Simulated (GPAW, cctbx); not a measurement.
# How far are the atoms of (LiCl)3(MgS)3 from free atoms?

Question: by how much does bonding change the X-ray structure factors of (LiCl)3(MgS)3, and what does a routine refinement make of it?

The cell is a (LiCl)3(MgS)3 superlattice along [001] of the rock-salt type, started at the mean lattice constant and relaxed freely, with no substrate. All numbers below are calculated.

### 1. Find the equilibrium geometry

The density hangs on the geometry, so cell and atoms are relaxed first, with the symmetry held. The cutoff is set higher than for the density because stress converges slowly with plane waves.

Settings: GPAW 26.7.0, PBE, 670 eV, 6×6×2 k-points (along the axes of the calculation cell), Fermi–Dirac width 0.05 eV, BFGS to 0.03 eV/Å.

```text
cell
1.0
     3.669884194    0.000000000    0.000000000
     0.000000000    3.669884194    0.000000000
     0.000000000    0.000000000   15.570000000
Li Cl Mg S
3 3 3 3
Direct
0.000000000 0.000000000 0.833333333
0.500000000 0.500000000 0.000000000
0.000000000 0.000000000 0.166666667
0.500000000 0.500000000 0.833333333
0.000000000 0.000000000 0.000000000
0.500000000 0.500000000 0.166666667
0.500000000 0.500000000 0.333333333
0.000000000 0.000000000 0.500000000
0.500000000 0.500000000 0.666666667
0.000000000 0.000000000 0.333333333
0.500000000 0.500000000 0.500000000
0.000000000 0.000000000 0.666666667
```

```console
$ OMP_NUM_THREADS=1 mpirun -n 4 gpaw python run.py > gpaw.log
```

```text
BFGS:    0      -47.670401        0.322673
BFGS:    1      -47.679239        0.277101
BFGS:    2      -47.706113        0.056084
BFGS:    3      -47.706329        0.045988
BFGS:    4      -47.707269        0.040756
BFGS:    5      -47.707682        0.024458
cell  3.6718 3.6718 15.5921  90.00 90.00 90.00
volume 210.214 A^3, largest force 0.024 eV/A, largest stress 0.22 GPa
```

After 5 steps the volume has changed by +0.2 % and the energy by -0.037 eV; the largest stress left is 0.22 GPa. It took 3.2 min on 4 cores of Arm Neoverse V2 (shared host), peak memory 1.5 GiB.

Relaxed structure: P4/mmm (no. 123), a = 3.6718 Å, b = 3.6718 Å, c = 15.5921 Å, α = 90.00°, β = 90.00°, γ = 90.00°.

```
atom  mult.    x    y       z
 Cl1      2  1/2  1/2  0.8363
 Cl2      1    0    0       0
  S1      2    0    0  0.3312
  S2      1  1/2  1/2     1/2
 Mg1      2  1/2  1/2  0.3351
 Mg2      1    0    0     1/2
 Li1      2    0    0  0.8316
 Li2      1  1/2  1/2       0
```

### 2. The all-electron density

X-rays see the whole electron density, so the PAW density is rebuilt with its core regions. Subtracting spherical free atoms from the same code cancels the cores and leaves the deformation density Δρ, the part due to bonding.

Settings: PBE, 550 eV, 7×7×2 k-points (along the axes of the calculation cell), Fermi–Dirac width 0.05 eV; primitive cell of 12 atoms.

```console
$ OMP_NUM_THREADS=1 mpirun -n 4 gpaw python run.py > gpaw.log
```

```text
|iter:   1|       0s |  -48.800471 | +0.23 |       |
|iter:   2|       2s |  -48.565049 | -1.22 | -1.16 |
|iter:   3|       3s |  -47.653306 | -0.71 | -1.21 |
...
|iter:   9|      14s |  -47.675257c| -6.28 | -3.91 |
|iter:  10|      16s |  -47.675257c| -7.21 | -4.71c|
|iter:  11|      17s |  -47.675257c| -7.76c| -5.21c|
```

```text
grid (40, 40, 180)  electrons 144.000  moved by bonding 2.035 e
deformation density beyond 0.5 A of the nuclei: max 0.081, min -0.061 e/A^3
atom        x       y       z   Voronoi charge  moment
Cl1    0.5000  0.5000  0.8363     -0.151       0.00
Cl2    0.0000  0.0000  0.0000     -0.173       0.00
Cl3    0.5000  0.5000  0.1637     -0.151       0.00
S 4    0.0000  0.0000  0.3312     -0.385       0.00
S 5    0.5000  0.5000  0.5000     -0.366       0.00
S 6    0.0000  0.0000  0.6688     -0.385       0.00
Mg7    0.5000  0.5000  0.3351      0.404       0.00
Mg8    0.0000  0.0000  0.5000      0.370       0.00
Mg9    0.5000  0.5000  0.6649      0.404       0.00
Li10   0.0000  0.0000  0.8316      0.136       0.00
Li11   0.5000  0.5000  0.0000      0.160       0.00
Li12   0.0000  0.0000  0.1684      0.136       0.00
mean inner potential of superposed free atoms 12.592 V
total magnetic moment 0.000 muB
```

Deformation density in a plane through the shortest contact of the S atom at the origin, in 0.01 e/Å³ (clipped at ±99); x from -1.6 to 4.1 Å, y from 2.4 down to -2.4 Å:

```text
  7   2  -4   .   .   .  -5  -2   3   5   .   .   .   3   3   0
  4   0  -4  -4  -1  -4  -5  -3   1   3   3   2   3   3   1  -1
  1  -1  -2  -2  -1  -1  -2  -2  -1   1   3   4   3   1  -1  -1
 -1  -1   1   3   6   5   2   0  -1   0   1   1   1  -1  -1  -1
 -2   1   4   5   6   6   5   2   0  -1  -1  -1  -1  -1  -1   1
 -1   4   6   1   .  -1   4   5   2   0   0   .   0  -1   1   3
 -1   6   8  -1   .   .   4   6   3   1   .   .   0   0   1   4
 -1   4   6   1   .  -1   4   5   2   0   0   .   0  -1   1   3
 -2   1   4   5   6   6   5   2   0  -1  -1  -1  -1  -1  -1   1
 -1  -1   1   3   6   5   2   0  -1   0   1   1   1  -1  -1  -1
  1  -1  -2  -2  -1  -1  -2  -2  -1   1   3   4   3   1  -1  -1
  4   0  -4  -4  -1  -4  -5  -3   1   3   3   2   3   3   1  -1
  7   2  -4   .   .   .  -5  -2   3   5   .   .   .   3   3   0
```

Atoms in or within 0.15 Å of the plane: S (0.0, 0.0), Li (2.5, 0.0) Å. Dots mark points within about 0.45 Å of a nucleus; large values next to them are atomic features.

S gains most (-0.38 e) and Mg loses most (+0.39 e), in averages over each element's sites, which isn't the order of electronegativity: valence and coordination count too, and Voronoi cells cut space at the midplane whatever the atoms' sizes. Such charges fall far short of formal ones, since overlapping free atoms already put density on their neighbours. Along the shortest contact from the S atom at the map's origin, S–Li at 2.54 Å, Δρ is +0.04 e/Å³ at the midpoint and highest, +0.06, 0.95 Å from S (points within 0.5 Å of a nucleus left out): little piles up between the atoms. At the midpoints of other shortest contacts it is +0.02 (Cl–Li, 2.55 Å), +0.04 (S–Mg, 2.57 Å) and +0.01 (Cl–Mg, 2.67 Å) e/Å³. Point values carry grid noise of about 0.01 e/Å³. The run needed 11 iterations, 26 s.

### 3. From the density to structure factors

The Fourier components of Δρ, added to those of the free atoms, give the static X-ray structure factors; the Mott–Bethe relation turns them into the Fourier components V of the potential that fast electrons feel.

```text
static structure factors of the conventional cell: F in electrons, V (Mott-Bethe) in volts
   h  k  l      d  |F| table  |F| free   |F| DFT   change   |V| free  |V| DFT  change %
   0  0  1 15.5921    15.183    15.208    15.182   -0.026     0.846    0.986     16.5
   0  0  2  7.7961     0.700     0.701     0.704    0.002     0.033    0.030     -9.1
   0  0  3  5.1974     7.266     7.311     7.302   -0.009     0.417    0.422      1.3
   0  0  4  3.8980     1.160     1.162     1.152   -0.010     0.054    0.058      6.1
   1  0  0  3.6718     8.813     8.837     8.516   -0.321     0.342    0.436     27.6
   1  0  1  3.5740     0.011     0.011     0.010   -0.000     0.002    0.002        -
   1  0  2  3.3218    15.322    15.351    14.903   -0.448     0.541    0.648     19.9
   0  0  5  3.1184    15.458    15.504    15.441   -0.063     0.782    0.795      1.7
   1  0  3  2.9989    42.064    42.128    43.318    1.190     2.316    2.082    -10.1
   1  0  4  2.6728    19.559    19.555    19.430   -0.125     0.809    0.829      2.4
   0  0  6  2.5987   102.160   102.230   102.807    0.576     6.095    6.010     -1.4
   1  1  0  2.5964   102.390   102.460   103.011    0.551     6.106    6.025     -1.3
   1  1  1  2.5611    11.853    11.854    11.805   -0.049     0.502    0.509      1.4
   1  1  2  2.4633     0.541     0.541     0.566    0.025     0.024    0.021    -13.5
```

The largest X-ray change is +1.19 e on 103, 2.8 % of |F|. For electrons V goes as (Z − F)/g², so a change of F counts against Z − F, which is small at low angle and wherever the atoms' terms cancel: |V| of 100 moves by +27.6 % (0.34 to 0.44 V) against -3.6 % in |F|. The last three rows still change by up to 0.55 e; the table stops while the angles are still low. The tabulated Hartree–Fock atoms differ from the free DFT atoms by up to 0.07 e, so the choice of reference atom matters too.

### 4. Refining ordinary atoms against data with bonding

Routine crystallography fits spherical atoms. To see the bias, intensities are simulated from tabulated atoms plus the DFT change ΔF, so that bonding alone can misfit (9704 reflections of the full sphere, merged to the counts below, to 0.45 Å, 1.5 % proportional noise plus counting noise, assumed isotropic U as listed, Δρ smeared by the mean U) and refined with cctbx over different ranges.

| range | data | R1 | GooF | U Cl1 (true 0.0121) | U Cl2 (true 0.0121) | U S1 (true 0.0123) | U S2 (true 0.0123) | largest shift (Å) | Δρ max, min (e/Å³) |
| --- | --- | --- | --- | --- | --- | --- | --- | --- | --- |
| all data | 825 | 0.0109 | 1.04 | 0.0120 | 0.0121 | 0.0122 | 0.0123 | 0.0012 | 0.34, -0.31 |
| low resolution, d > 0.84 | 161 | 0.0087 | 1.50 | 0.0120 | 0.0122 | 0.0122 | 0.0123 | 0.0008 | 0.13, -0.08 |
| high order, d < 0.75 | 617 | 0.0135 | 0.90 | 0.0121 | 0.0121 | 0.0123 | 0.0123 | 0.0009 | 0.24, -0.29 |
| occupancies free, d > 0.7 | 256 | 0.0084 | 1.31 | 0.0120 | 0.0120 | 0.0121 | 0.0123 | 0.0012 | 0.14, -0.09 |

With all data GooF is 1.04, diluted by the many high-angle data; the misfit shows at low resolution; the top residual peak lies 0.84 Å from Cl and 1.71 Å from Li. No U is off by more than 3 s.u. at low resolution. With Cl1 held at 1 and the scale free, the other occupancies refine to Cl2 0.998(0.006), S1 0.999(0.002), S2 1.001(0.007) and Mg1 1.001(0.005), within three s.u. of full.

### 5. Answer

Bonding moves 2.04 e in the primitive cell of (LiCl)3(MgS)3 and changes the structure factors of the conventional cell in the table above by at most 1.19 e (103, 2.8 %), and among reflections above 2 % of the strongest by up to 3.6 % (100). The shortest bond, S–Li, has Δρ = +0.04 e/Å³ at its midpoint. With all data GooF is 1.04, diluted by the many high-angle data. Limits: static density, frozen cores, no spin–orbit coupling.

[Outputs are excerpts: Python notices, other lines and further rows are left out; steps that failed or that the build refused (PBEsol, TPSS) are not shown.]

[Logs are printed without paths, hosts, clocks, repeated set-up lines and the standing remarks that a program may print on its own settings, such as how far it seeks lower states.]
